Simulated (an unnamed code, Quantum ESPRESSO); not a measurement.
# Evanescent states of MgF2, fluorite type, lattice constant set to 4.905 Å, part 3 of 3

Aim: how fast states decay in the gap of MgF2, fluorite type, lattice constant set to 4.905 Å.

Quantum ESPRESSO 7.5; plane-wave DFT, LDA, PseudoDojo norm-conserving pseudopotentials; cross-check by the unnamed code with PAW datasets.

So far. Step 2 (Self-consistent run): The run needed 7 iterations to bring the estimated error under 1e-09 Ry.

The structure was built from a prototype and need not be the compound's stable phase.

## (4) Complex bands with pwcond.x

Level of this step: complex band structure by pwcond; plane-wave DFT, LDA, PseudoDojo norm-conserving pseudopotentials (Quantum ESPRESSO).

cbs.w.in

```
&inputcond
  outdir = './out'
  prefixl = 'scf'
  band_file = 'cbs.w'
  ikind = 0
  ewind = 4.0
  epsproj = 0.01
  nz1 = 7
  energy0 = 9.9
  denergy = -0.3
/
4
  0.00000000 0.00000000 1.00000000
  0.50000000 0.00000000 1.00000000
  0.50000000 0.50000000 1.00000000
  0.25000000 0.00000000 1.00000000
41
```

Launch:

```console
$ OMP_NUM_THREADS=1 mpirun -n 2 pwcond.x -in cbs.w.in > cbs.w.out
```

Numbers of over 12 decimals in the logs are rounded to 6 here.

The log of the run:

```text
[banner, memory and clock lines left out]
Program PWCOND v.7.5 starts
[citation notice left out]

[...]
./out/scf.save/

     IMPORTANT: XC functional enforced from input :
     Exchange-correlation= PW
                           (   1   4   0   0   0   0   0)
     Any further DFT definition will be discarded
     Please, verify this is what you really want

     Reading collected, re-writing distributed wavefunctions

===== INPUT FILE containing the left lead =====

     GEOMETRY:

     lattice parameter (alat)  =       6.5542  a.u.
     the volume                =     398.1838 (a.u.)^3
     the cross section         =      42.9582 (a.u.)^2
     l of the unit cell        =       1.4142 (alat)
     number of atoms/cell      =            6
     number of atomic types    =            2

     crystal axes: (cart. coord. in units of alat)
               a(1) = (  1.0000  0.0000  0.0000 )
               a(2) = (  0.0000  1.0000  0.0000 )
               a(3) = (  0.0000  0.0000  1.4142 )

   Cartesian axes

     site n.     atom                  positions (alat units)
          1        Mg     tau(  1)=(  0.0000  0.0000  1.4142  )
          2        F      tau(  2)=(  0.5000  0.0000  0.3536  )
          3        F      tau(  3)=(  0.0000  0.5000  0.3536  )
          4        Mg     tau(  4)=(  0.5000  0.5000  0.7071  )
          5        F      tau(  5)=(  0.5000  0.0000  1.0607  )
          6        F      tau(  6)=(  0.0000  0.5000  1.0607  )

     nr1s                      =           40
     nr2s                      =           40
     nr3s                      =           54
     nr1sx                     =           40
     nr2sx                     =           40
     nr3sx                     =           54
     nr1                       =           40
     nr2                       =           40
     nr3                       =           54
     nr1x                      =           40
     nr2x                      =           40
     nr3x                      =           54

 _______________________________
  Radii of nonlocal spheres:

     type       ibeta     ang. mom.          radius (alat units)
       Mg         1         0                    0.1755
       Mg         2         0                    0.1755
       Mg         3         1                    0.2350
       Mg         4         1                    0.2365
       F          1         0                    0.1968
       F          2         0                    0.1983
       F          3         1                    0.2197
       F          4         1                    0.2228
       F          5         2                    0.2456
----- General information -----

----- Complex band structure calculation -----

     nrx                       =           40
     nry                       =           40
     nz1                       =            7

     energy0               =         9.9E+00
     denergy               =        -3.0E-01
     nenergy               =         41
     ecut2d                =         7.6E+01
     ewind                 =         4.0E+00
     epsproj               =         1.0E-02

     number of k_|| points=    4
                       cryst. coord.
        k(    1) = (   0.0000000   0.0000000), wk =   0.2500000
        k(    2) = (   0.5000000   0.0000000), wk =   0.2500000
        k(    3) = (   0.5000000   0.5000000), wk =   0.2500000
        k(    4) = (   0.2500000   0.0000000), wk =   0.2500000
----- Information about left lead -----

     nocros                   =            8
     noins                    =           60
     norb                     =           76
     norbf                    =           76
     nrz                      =           54

      iorb      type   ibeta   ang. mom.   m       position (alat)
        1        1       1        0        1   taunew(   1)=(  0.0000  0.0000  0.0000)
        2        1       2        0        1   taunew(   2)=(  0.0000  0.0000  0.0000)
[...]
76        1       4        1        3   taunew(  76)=(  0.0000  0.0000  1.4142)
    k slab    z(k)  z(k+1)     crossing(iorb=1,norb)
    1   0.0000 0.0262 0.0262   1111111100000000000000000000000000000000000000000000000000000000000000000000
    2   0.0262 0.0524 0.0262   1111111100000000000000000000000000000000000000000000000000000000000000000000
[...]
54   1.3880 1.4142 0.0262   0000000000000000000000000000000000000000000000000000000000000000000011111111
 ngper, shell number =          261          38
 ngper, n2d =          261          50
---  E-Ef =    9.9000000  k =    0.0000000   0.0000000
---  ie =          1  ik =          1
 Nchannels of the left tip =            1
 Right moving states:
   k1(2pi/a)   k2(2pi/a)   E-Ef (eV)
  -0.3664876  -0.0000000   9.9000000
 Left moving states:
   k1(2pi/a)   k2(2pi/a)   E-Ef (eV)
   0.3664876  -0.0000000   9.9000000

---  E-Ef =    9.6000000  k =    0.0000000   0.0000000
---  ie =          2  ik =          1
 Nchannels of the left tip =            1
 Right moving states:
   k1(2pi/a)   k2(2pi/a)   E-Ef (eV)
  -0.4050298  -0.0000000   9.6000000
 Left moving states:
   k1(2pi/a)   k2(2pi/a)   E-Ef (eV)
   0.4050298  -0.0000000   9.6000000
[... further energies and points left out ...]
---  E-Ef =   -1.8000000  k =    0.2500000   0.0000000
---  ie =         40  ik =          4
 Nchannels of the left tip =            2
 Right moving states:
   k1(2pi/a)   k2(2pi/a)   E-Ef (eV)
  -0.3951467   0.0000000  -1.8000000
   0.4576484   0.0000000  -1.8000000
 Left moving states:
   k1(2pi/a)   k2(2pi/a)   E-Ef (eV)
   0.3951467  -0.0000000  -1.8000000
  -0.4576484  -0.0000000  -1.8000000

---  E-Ef =   -2.1000000  k =    0.2500000   0.0000000
---  ie =         41  ik =          4
 Nchannels of the left tip =            2
 Right moving states:
   k1(2pi/a)   k2(2pi/a)   E-Ef (eV)
   0.3881907   0.0000000  -2.1000000
  -0.4397601   0.0000000  -2.1000000
 Left moving states:
   k1(2pi/a)   k2(2pi/a)   E-Ef (eV)
  -0.3881907  -0.0000000  -2.1000000
   0.4397601  -0.0000000  -2.1000000

[...]
```

Hardware: 2 MPI ranks of Intel Xeon Platinum 8375C at 2.90GHz (Ice Lake), shared host.

The run finished, but its numbers are not taken as the system's. The fault: channel counts that the second code doesn't bear out, a failure of the reduced basis or of the integration along z.

## (5) Cross-check with the unnamed code

A second code with its own PAW datasets, on the same atoms.

Level of this step: plane-wave DFT, LDA, unnamed-code PAW (unnamed code).

input.yaml

```yaml
crystal:
  lattice:
    - [3.4683587617, 0.0, 0.0]
    - [0.0, 3.4683587617, 0.0]
    - [0.0, 0.0, 4.905]
  atoms:
    - { symbol: Mg, position: [0.0, 0.0, 0.0] }
    - { symbol: F, position: [0.5, 0.0, 0.25] }
    - { symbol: F, position: [0.0, 0.5, 0.25] }
    - { symbol: Mg, position: [0.5, 0.5, 0.5] }
    - { symbol: F, position: [0.5, 0.0, 0.75] }
    - { symbol: F, position: [0.0, 0.5, 0.75] }
kpoints:
  mp_grid: { grid: [8, 8, 6] }
hamiltonian:
  xc: lda
scf:
  occupations: { method: fixed }
  convergence: { dr2_threshold: 1.0e-09 }
output:
  transmission:
    leads: [[0, 0]]
    kpoints: [[0, 0], [0.5, 0], [0.5, 0.5], [0.25, 0]]
    e_range: [-2.1, 9.9]
    de: 0.3
```

Launch:

```console
$ dft run input.yaml --threads 2 --pin off --max-ram 4096MiB --backend cpu --events-out ev --progress --plain --runs-dir out
```

The log of the run:

```text
Engine: dft, x86_64-unknown-linux-gnu
Pseudopotentials: kind: paw
Pseudopotential: Mg, paw, valence charge 10, recommended cutoff 420 eV (normal), Mg.paw
Pseudopotential: F, paw, valence charge 7, recommended cutoff 420 eV (normal), F.paw
Functional definition: SPW92
  exchange = slater_x
  correlation = pw_c
Crystal: 6 atoms, lattice volume = 59.005 Å³
Basis set: ecut = 420 eV, 1149 PW (Γ)
Bands: 30, of which v1, the nominal top of the filled ones, is band 24 counted from 1 (23 counted from 0)
Symmetry: 32 space group operations
Space group: Fm-3m (ITA 225), of the structure as read, at distance tolerance 3.9e-5 Å
k-points: 60 of 384
Non-local potential: Mg, projectors of the file, l = 0: 3, l = 1: 2, l = 2: 1
Non-local potential: F, projectors of the file, l = 0: 2, l = 1: 2, l = 2: 1
PAW form: soft (Blöchl's): semilocal exchange-correlation on the pseudo side does not see the compensation charge
PAW frozen core: Mg, regenerated for the run's functional, and the local potential with it (the file was generated under x = pbe(κ = 0.804, μ = 0.219515), c = pbe(β = 0.066725))
PAW frozen core: F, regenerated for the run's functional, and the local potential with it (the file was generated under x = pbe(κ = 0.804, μ = 0.219515), c = pbe(β = 0.066725))
PAW one-centre angular grid: Mg, 110 points (default); XC on 64 Gauss nodes
PAW one-centre angular grid: F, 110 points (default); XC on 64 Gauss nodes
Initial density: superposition of atomic densities (neutral atoms: chi_scale 0, normalization atom), corrected by the library's trained network
Initial wavefunctions: pseudopotential atomic-orbital guess
Functional: x = slater, c = lda
SCF iter   1: F=—  HF=-6988.007259 eV  |F-HF|=—  |Δ(HF+E_count)|=         —  Δρ=2.22e-2  dr2=1.97e-1  ethr=1.77e-3  ⟨swp⟩=5.0  Hψ=6889  notcnv=0  defer=221
preconditioner: auto → Resta (q_TF=auto, 2.636 Å⁻¹)  ε∞=3.1  [insulator: Δε(μ)=5.986 eV  Ē_g=19.064 eV  n_scr=20 (ndim 8)  ℏωp=27.3 eV  f_vac=0.078  ε∞_Penn≈3.1]
SCF iter   2: F=—  HF=-6987.939610 eV  |F-HF|=—  |Δ(HF+E_count)|=   6.76e-2  Δρ=5.00e-3  dr2=4.79e-3  ethr=4.10e-4  ⟨swp⟩=2.1  Hψ=3120  notcnv=0  defer=239
SCF iter   3: F=—  HF=-6987.937543 eV  |F-HF|=—  |Δ(HF+E_count)|=   2.07e-3  Δρ=2.20e-3  dr2=1.47e-3  ethr=9.97e-6  ⟨swp⟩=2.0  Hψ=3132  notcnv=0  defer=240
SCF iter   4: F=—  HF=-6987.937115 eV  |F-HF|=—  |Δ(HF+E_count)|=   4.28e-4  Δρ=3.78e-4  dr2=4.96e-5  ethr=3.06e-6  ⟨swp⟩=2.0  Hψ=2925  notcnv=0  defer=161
SCF iter   5: F=—  HF=-6987.937112 eV  |F-HF|=—  |Δ(HF+E_count)|=   2.64e-6  Δρ=5.92e-5  dr2=1.42e-6  ethr=1.03e-7  ⟨swp⟩=1.2  Hψ=1843  notcnv=0  defer=112
SCF iter   6: F=—  HF=-6987.937109 eV  |F-HF|=—  |Δ(HF+E_count)|=   2.71e-6  Δρ=8.99e-6  dr2=3.40e-8  ethr=2.95e-9  ⟨swp⟩=2.6  Hψ=2743  notcnv=0  defer=111
SCF iter   7: F=—  HF=-6987.937109 eV  |F-HF|=—  |Δ(HF+E_count)|=   9.31e-9  Δρ=1.68e-6  dr2=1.96e-9  ethr=7.08e-11  ⟨swp⟩=2.0  Hψ=2933  notcnv=0  defer=111
SCF iter   8: F=-6987.937109 eV  HF=-6987.937109 eV  |F-HF|=9.09e-12  |Δ(HF+E_count)|=  4.57e-10  Δρ=2.64e-7  dr2=3.63e-11  ethr=2.08e-12  ⟨swp⟩=7.5  Hψ=5575  notcnv=0
SCF 1 converged in 8 iterations: F = -6987.937109 eV  dr2 = 3.63e-11
  greatest PAW one-centre occupation: 1.000 electrons in one spin orbital (limit 2), on the Mg atom at site 3 (counted from 0), in its partial waves of l = 0
transmission: 9 of 36 steps passed
transmission: 18 of 36 steps passed
transmission: 27 of 36 steps passed
transmission: 36 of 36 steps passed
SCF converged after 8 iterations
Free energy (F): -6987.937109 eV
Harris-Foulkes:  -6987.937109 eV  (|F-HF|=9.09e-12)
Internal energy: -6987.937109 eV  (E = F + TS)
E sigma→0 (E₀):  -6987.937109 eV
Fermi energy:    3.936377 eV
--- Per-component energies (eV) ---
  E_band       = -765.027524
  E_kinetic    = 982.698026
  E_local      = -4890.579466  (includes V_loc(G=0)·N_el)
  E_nonlocal   = 494.506553
  E_hartree    = 1729.936848
  E_xc         = -373.234803
  E_vxc        = -483.586772  (∫ρ·V_xc dr)
  E_paw        = -1294.277890  (= ΣΔE_a)
  E_vpaw       = -327.947831  (= ΣTr[D̂ρ^β])
  E_aug_tail   = 0.008144  (compensation charges beyond the density's cutoff)
  E_ewald      = -3637.748486
  E_core_change = 0.753966  (= ΣΔE_core)
  E_smearing   = -0.000000  (= −TS)
  E_closure    = -0.000000  (closes the sum)
  Σ components = -6987.937109   (vs F -6987.937109, Δ=0.00e0)
--- Band table (eV; the first three rows and the last of 60) ---
  k-point 0: bands = [... 20 lower, 3.2406, 3.5654, 3.5654, 3.9364, 10.1866, 14.9371, 16.2640, 16.9563, ... 2 higher]
  k-point 1: bands = [... 20 lower, 3.2608, 3.5427, 3.5427, 3.7235, 10.5198, 14.8274, 15.4166, 18.0990, ... 2 higher]
  k-point 2: bands = [... 20 lower, 3.3186, 3.3186, 3.4817, 3.4817, 11.3529, 13.6765, 15.6946, 17.3175, ... 2 higher]
  k-point 59: bands = [... 20 lower, 3.7055, 3.7055, 3.7926, 3.7926, 15.8022, 15.8022, 16.6756, 16.6756, ... 2 higher]
--- Transmission ---
  basis      : 101 plane waves across, 9 finite elements along
  points     : 4, as listed
  energies   : 41 from -2.100000 to 9.900000 eV about the Fermi level, 0.300000 eV apart; the leads are filled to 3.125130 eV, and channels, transmission and decay are at 3.000000 eV
  crystal 0  : F4Mg2, at the sites [0, 0], period 4.9050 Å: whole cells are its period
    offset         : up to 0.0000 Å between an atom of the period and one for which it stands
    channels       : 0.000000e0 a spin
    conductance    : none, the energies end too early or step too widely for 300 K: set another output.transmission.e_range or a lower de, or, where they end at an eighth of basis.ecutwfc, a higher one
    slowest decay  : 0.4466 /Å at (0.0000, 0.0000)
```

Wall time 12 s (2 threads); peak memory 0.39 GiB; 16 s of CPU time.

Read from the output:

```
free energy                                      : -6987.9371 eV
gap by band count                                : 6.250 eV
symmetry operations                              : 32
slowest decay at the grid energy nearest mid-gap : 0.4466 Å⁻¹
peak of the smallest κ at the zone centre        : 0.4466 Å⁻¹
peak of the smallest κ at (1/4, 0)               : 0.5243 Å⁻¹
valence top, on the run's zero                   : 3.936 eV
```

K across = (0, 0) in the cell's reciprocal vectors; values within 0.0025 1/Å of each other count once, columns are sorted by size at each energy, a dash where no further value was kept. Table of Im kz of the slowest decaying states by energy, zero at the highest filled level of the SCF mesh:

| energy (eV) | decay 1 (Å⁻¹) | decay 2 (Å⁻¹) | decay 3 (Å⁻¹) |
| --- | --- | --- | --- |
| -2.10 | 0.659 | 1.27 | - |
| -1.50 | 0.807 | 1.05 | - |
| -0.90 | 0.602 | 0.902 | - |
| -0.30 | 0.206 | 0.361 | 0.962 |
| 0.00 | 0.0164 | 0.266 | 0.733 |
| 0.30 | 0.243 | 0.310 | 0.907 |
| 0.90 | 0.371 | 0.403 | 1.03 |
| 1.20 | 0.393 | 0.456 | 1.04 |
| 1.80 | 0.425 | 0.537 | 1.06 |
| 2.40 | 0.442 | 0.597 | 1.07 |
| 3.00 | 0.447 | 0.645 | 1.07 |
| 3.60 | 0.438 | 0.682 | 1.07 |
| 4.20 | 0.416 | 0.713 | 1.07 |
| 4.80 | 0.375 | 0.737 | 1.06 |
| 5.40 | 0.305 | 0.757 | 1.05 |
| 6.00 | 0.175 | 0.772 | 1.04 |
| 6.60 | 0.784 | 1.02 | 1.07 |
| 6.90 | 0.789 | 1.01 | 1.04 |
| 7.50 | 0.796 | 0.968 | 0.985 |
| 8.10 | 0.800 | 0.889 | 0.959 |
| 8.70 | 0.800 | 0.930 | 1.06 |
| 9.30 | 0.697 | 0.800 | 0.897 |
| 9.90 | 0.572 | 0.796 | 0.860 |

K across = (0, 0) in the cell's reciprocal vectors. Table of Re kz of states that move upwards by energy, zero at the highest filled level of the SCF mesh:

| energy (eV) | channel 1 (Å⁻¹) | channel 2 (Å⁻¹) | channel 3 (Å⁻¹) |
| --- | --- | --- | --- |
| -2.10 | -0.452 | 0.455 | - |
| -1.80 | -0.390 | 0.551 | - |
| -1.20 | -0.554 | -0.249 | - |
| -0.90 | -0.465 | -0.154 | - |
| -0.30 | -0.254 | - | - |
| 0.00 | - | - | - |
| 0.30 | - | - | - |
| 0.90 | - | - | - |
| 1.20 | - | - | - |
| 1.50 | - | - | - |
| 2.10 | - | - | - |
| 2.40 | - | - | - |
| 3.00 | - | - | - |
| 3.30 | - | - | - |
| 3.60 | - | - | - |
| 4.20 | - | - | - |
| 4.50 | - | - | - |
| 4.80 | - | - | - |
| 5.40 | - | - | - |
| 5.70 | - | - | - |
| 6.30 | 0.0810 | - | - |
| 6.60 | 0.219 | - | - |
| 6.90 | 0.306 | - | - |
| 7.50 | 0.445 | - | - |
| 7.80 | 0.506 | - | - |
| 8.10 | 0.564 | - | - |
| 8.70 | -0.606 | - | - |
| 9.00 | -0.553 | - | - |
| 9.60 | -0.450 | - | - |
| 9.90 | -0.400 | - | - |

K across = (1/2, 0) in the cell's reciprocal vectors; values within 0.0025 1/Å of each other count once, columns are sorted by size at each energy, a dash where no further value was kept. Table of Im kz of the slowest decaying states by energy, zero at the highest filled level of the SCF mesh:

| energy (eV) | decay 1 (Å⁻¹) | decay 2 (Å⁻¹) | decay 3 (Å⁻¹) |
| --- | --- | --- | --- |
| -2.10 | - | - | - |
| -1.80 | 0.307 | - | - |
| -1.50 | 0.420 | 0.517 | - |
| -1.20 | 0.630 | 0.636 | - |
| -0.90 | 0.720 | 0.753 | - |
| -0.60 | 0.784 | 0.840 | - |
| -0.30 | 0.106 | 0.835 | 0.906 |
| 0.00 | 0.242 | 0.877 | 0.959 |
| 0.30 | 0.319 | 0.912 | 1.00 |
| 0.60 | 0.375 | 0.941 | 1.04 |
| 0.90 | 0.421 | 0.966 | 1.07 |
| 1.20 | 0.458 | 0.988 | 1.09 |
| 1.50 | 0.490 | 1.01 | 1.11 |
| 1.80 | 0.517 | 1.02 | 1.13 |
| 2.10 | 0.541 | 1.04 | 1.14 |
| 2.40 | 0.561 | 1.05 | 1.16 |
| 2.70 | 0.579 | 1.06 | 1.17 |
| 3.00 | 0.595 | 1.07 | 1.18 |
| 3.30 | 0.608 | 1.07 | 1.18 |
| 3.60 | 0.620 | 1.08 | 1.19 |
| 4.20 | 0.637 | 1.09 | 1.20 |
| 4.50 | 0.644 | 1.09 | 1.20 |
| 4.80 | 0.649 | 1.09 | 1.20 |
| 5.10 | 0.652 | 1.09 | 1.20 |
| 5.40 | 0.654 | 1.09 | 1.20 |
| 5.70 | 0.654 | 1.09 | 1.20 |
| 6.00 | 0.653 | 1.09 | 1.20 |
| 6.30 | 0.650 | 1.09 | 1.20 |
| 6.60 | 0.644 | 1.09 | 1.19 |
| 6.90 | 0.637 | 1.08 | 1.19 |
| 7.20 | 0.627 | 1.08 | 1.18 |
| 7.50 | 0.615 | 1.07 | 1.18 |
| 8.10 | 0.579 | 1.06 | 1.16 |
| 8.40 | 0.554 | 1.06 | 1.16 |
| 8.70 | 0.523 | 1.05 | 1.15 |
| 9.00 | 0.482 | 1.04 | 1.14 |
| 9.30 | 0.428 | 1.04 | 1.13 |
| 9.60 | 0.354 | 1.03 | 1.12 |
| 9.90 | 0.237 | 1.02 | 1.11 |

K across = (1/2, 1/2) in the cell's reciprocal vectors; values within 0.0025 1/Å of each other count once, columns are sorted by size at each energy, a dash where no further value was kept. Table of Im kz of the slowest decaying states by energy, zero at the highest filled level of the SCF mesh:

| energy (eV) | decay 1 (Å⁻¹) | decay 2 (Å⁻¹) | decay 3 (Å⁻¹) |
| --- | --- | --- | --- |
| -2.10 | 0.660 | 1.32 | - |
| -1.80 | 0.701 | 1.24 | - |
| -1.50 | 0.734 | 1.14 | - |
| -1.20 | 0.762 | 1.02 | - |
| -0.90 | 0.785 | 0.863 | - |
| -0.60 | 0.611 | 0.805 | - |
| -0.30 | 0.111 | 0.821 | - |
| 0.00 | 0.0431 | 0.246 | 0.835 |
| 0.30 | 0.324 | 0.652 | 0.847 |
| 0.60 | 0.381 | 0.846 | 0.856 |
| 0.90 | 0.427 | 0.863 | 0.968 |
| 1.20 | 0.465 | 0.869 | 1.06 |
| 1.50 | 0.497 | 0.873 | 1.12 |
| 1.80 | 0.524 | 0.876 | 1.18 |
| 2.10 | 0.548 | 0.877 | 1.22 |
| 2.40 | 0.569 | 0.877 | 1.26 |
| 2.70 | 0.587 | 0.876 | 1.29 |
| 3.00 | 0.603 | 0.874 | 1.32 |
| 3.30 | 0.617 | 0.870 | 1.35 |
| 3.60 | 0.629 | 0.866 | 1.37 |
| 4.20 | 0.648 | 0.854 | 1.40 |
| 4.50 | 0.655 | 0.846 | 1.41 |
| 4.80 | 0.661 | 0.838 | 1.43 |
| 5.10 | 0.666 | 0.828 | 1.44 |
| 5.40 | 0.669 | 0.818 | 1.45 |
| 5.70 | 0.671 | 0.806 | 1.45 |
| 6.00 | 0.671 | 0.793 | 1.46 |
| 6.30 | 0.670 | 0.779 | 1.47 |
| 6.60 | 0.668 | 0.764 | 1.47 |
| 6.90 | 0.665 | 0.748 | 1.48 |
| 7.20 | 0.660 | 0.730 | 1.48 |
| 7.50 | 0.654 | 0.711 | 1.48 |
| 8.10 | 0.638 | 0.666 | 1.48 |
| 8.40 | 0.627 | 0.641 | 1.48 |
| 8.70 | 0.613 | 1.48 | - |
| 9.00 | 0.582 | 0.600 | 1.48 |
| 9.30 | 0.547 | 0.583 | 1.48 |
| 9.60 | 0.506 | 0.564 | 1.48 |
| 9.90 | 0.459 | 0.542 | 1.48 |

K across = (1/4, 0) in the cell's reciprocal vectors; values within 0.0025 1/Å of each other count once, columns are sorted by size at each energy, a dash where no further value was kept. Table of Im kz of the slowest decaying states by energy, zero at the highest filled level of the SCF mesh:

| energy (eV) | decay 1 (Å⁻¹) | decay 2 (Å⁻¹) | decay 3 (Å⁻¹) |
| --- | --- | --- | --- |
| -2.10 | 0.537 | 0.548 | 0.749 |
| -1.80 | 0.527 | 0.661 | 0.664 |
| -1.20 | 0.0307 | 0.792 | 0.827 |
| -0.90 | 0.173 | 0.838 | 0.878 |
| -0.30 | 0.203 | 0.719 | 0.727 |
| 0.00 | 0.146 | 0.277 | 0.827 |
| 0.30 | 0.274 | 0.329 | 0.908 |
| 0.90 | 0.403 | 0.412 | 0.993 |
| 1.20 | 0.430 | 0.460 | 1.01 |
| 1.50 | 0.453 | 0.500 | 1.02 |
| 2.10 | 0.487 | 0.564 | 1.03 |
| 2.40 | 0.500 | 0.590 | 1.04 |
| 3.00 | 0.517 | 0.634 | 1.05 |
| 3.30 | 0.522 | 0.652 | 1.05 |
| 3.60 | 0.524 | 0.668 | 1.05 |
| 4.20 | 0.522 | 0.696 | 1.05 |
| 4.50 | 0.516 | 0.708 | 1.05 |
| 4.80 | 0.508 | 0.718 | 1.04 |
| 5.40 | 0.481 | 0.734 | 1.04 |
| 5.70 | 0.462 | 0.741 | 1.03 |
| 6.30 | 0.406 | 0.752 | 1.02 |
| 6.60 | 0.366 | 0.755 | 1.01 |
| 6.90 | 0.314 | 0.758 | 1.00 |
| 7.50 | 0.116 | 0.761 | 0.980 |
| 7.80 | 0.760 | 0.969 | 1.02 |
| 8.10 | 0.759 | 0.958 | 1.01 |
| 8.70 | 0.752 | 0.932 | 0.985 |
| 9.00 | 0.745 | 0.918 | 0.960 |
| 9.60 | 0.720 | 0.877 | 0.887 |
| 9.90 | 0.696 | 0.839 | 0.870 |

## (6) By hand

T falls as exp(−2κd). With κ = 0.447 1/Å, 10 Å of barrier pass exp(−2 × 0.447 × 10) = 1.3e-4 of that channel, interfaces aside.

## (7) What came out

| Quantity | Value |
| --- | --- |
| gap on the SCF mesh | 6.28 eV |
| smallest κ at mid-gap among the four k points, at the zone centre | 0.447 Å⁻¹ |
| peak of the smallest κ in the stop band at the zone centre | 0.448 Å⁻¹ |
| peak of the smallest κ in the stop band at (1/4, 0) | 0.526 Å⁻¹ |
| energy of the peak at the zone centre, over the highest filled level | 3.00 eV |
| peak at the zone centre by the unnamed code | 0.447 Å⁻¹ |

What this shows: With a gap of 6.28 eV on the mesh, the smallest κ at mid-gap among the four k points, at the zone centre is 0.447 Å⁻¹ (LDA, PseudoDojo norm-conserving). For a barrier with the Fermi level at mid-gap the slowest state found, at the zone centre, loses a factor of ten in probability every 2.6 Å or so. Stop bands away from the zone centre are mostly wider than the gap, so their peaks can lie above the conduction bottom. At the zone centre pwcond's peak is 0.448 and the unnamed code's 0.447 1/Å, 0 % apart. The cell is the a/√2 one, turned by 45°, with two primitive cells, so X along [001] folds onto kz = 0. A semilocal gap is too small, often by a third to a half and by more in narrow-gap crystals, so real barriers decay faster.

[Logs are printed without paths, hosts, clocks, repeated set-up lines and the standing remarks that a program may print on its own settings, such as how far it seeks lower states.]

[Hosts, paths, dates, database ids (printed as entryN), source tags and the programs' standing remarks are cut or masked in the printed files.]

[Maps of the electrostatic potential energy from the unnamed code leave out the sawtooth potential of an applied field or a dipole correction, so their vacuum need not be flat; planar profiles and work functions include it.]
